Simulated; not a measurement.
Computed results, one entry a study.

### Localised basis functions on MoS2, the end x = 0 of the monolayer 2H MoS2-MoSe2 line (75 atoms)

The cell holds 75 atoms: 25 Mo and 50 S. Its edges and angles: a = 15.900 Å, b = 15.900 Å, c = 18.500 Å, α = 90.0°, β = 90.0°, γ = 120.0°. It derives from MoS2 (monolayer 2H MoS2-MoSe2), repeated 5×5×1. monolayer 2H MoS2-MoSe2: 75 atoms, 0 of 50 S sites given to Se at random, cell and internal coordinates interpolated linearly between the end members (Vegard's rule); not relaxed, displaced by a Gaussian of 0.02 A. Lattice constants are starting values near those of PBE. Vacuum lies along c.

```yaml
method: Kohn-Sham DFT, PBE, PAW (set soft_2), plane waves (and 3 further levels or steps)
program: unnamed code
settings_of_one_run: cutoff 420 eV, 1×1×1 k-mesh, fixed occupations, threads 4, repeats 1×1×1, PAW set soft 2
cost: 11 runs, 36 min in all on 4 threads of Arm Neoverse V1, shared host (the runs of this entry)
notes: One k-point samples the zone, so gaps and level spacings can miss the band edges. The geometry was built by rule, was displaced at random and isn’t relaxed at this level: its force components are 0.37 eV/Å r.m.s. The host structure and its lattice constant were typed by rule, without a check against the phase diagram. Beside vacuum, support functions can miss their usual error bounds without a warning. Only the Γ point is sampled, in a cell whose shortest periodic width is 14 Å.
free_energy_per_atom: -2254.2629 eV/atom
r_m_s_force_component: 0.3725 eV/Å
spacing_of_highest_filled_and_lowest_empty_level: 1.951 eV
potential_in_mid_vacuum_over_the_fermi_level: 5.949 eV
wall_time_of_the_11_dft_runs: 36 min
```

Against plane waves at 750 eV, the forces differ by 0.15 meV/Å (0.041 %) with support functions medium, and by 0.032 meV/Å in the closest run (support functions high). At 75 atoms the fastest of the runs at a preset level, support functions low, takes 1.6 times the time of plane waves, in 13 SCF cycles against 12.

[Logs are printed without paths, hosts, clocks, repeated set-up lines and the standing remarks that a program may print on its own settings, such as how far it seeks lower states.]

[Hosts, paths, dates, database ids (printed as entryN), source tags and the programs' standing remarks are cut or masked in the printed files.]
